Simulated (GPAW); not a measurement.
Computed results, one entry a study.

## WGe2N4 monolayer: work function by functional and basis

The cell holds 7 atoms: 4 N, 2 Ge and 1 W. Cell: a = 2.983 Å, b = 2.983 Å, c = 25.595 Å, α = 90.0°, β = 90.0°, γ = 120.0°. Vacuum lies along c.

```yaml
method: GPAW, PAW setups; slab in vacuum (and 2 further levels or steps)
program: GPAW 26.7.0
settings_of_one_run: mode pw, cutoff 500 eV, PBE, k mesh (12, 12), fermi-dirac smearing, smearing width 0.05 eV, nbands 200, dipole on, probe 6.8 Å, vac 9 Å
cost: 9 runs, 69 min in all on 1 thread of Arm Neoverse N1, shared host (the runs of this entry)
notes: Work functions of a gapped slab move with the place of the Fermi level in the gap; over the runs without a planted fault the highest filled level on the mesh lies 5.46 (RPBE) to 6.18 eV (vdW-DF2) under the upper vacuum level. The layer’s cell and atoms come from the relaxation; spin-orbit coupling and temperature are left out.
work_function_upper_and_lower_face_fermi_level_placed_in_the_gap_by_the_smearing: 4.726 and 4.706 eV
ionisation_energy_from_the_upper_face_highest_filled_level_on_the_mesh: 5.62 eV
electron_affinity_from_the_upper_face_lowest_empty_kohn_sham_level_on_the_mesh: 3.89 eV
dipole_along_the_normal: 7.7e-4 e Å, near the numerical noise
```

With plane waves and PBE the ionisation energy from the upper face is 5.62 eV and the Kohn-Sham electron affinity 3.89 eV. The levels nearest the Fermi level on the mesh lie 1.73 eV apart, so the slab is gapped there: the smearing puts the Fermi level inside the gap, and from either face the ionisation energy is the work function plus 0.89 eV. Both are Kohn-Sham levels on the mesh, and semilocal gaps are too small, so the affinity tends to come out too large and the ionisation energy too small.

[Logs are printed without paths, hosts, clocks, repeated set-up lines and the standing remarks that a program may print on its own settings, such as how far it seeks lower states.]

[Hosts, paths, dates, database ids (printed as entryN), source tags and the programs' standing remarks are cut or masked in the printed files.]
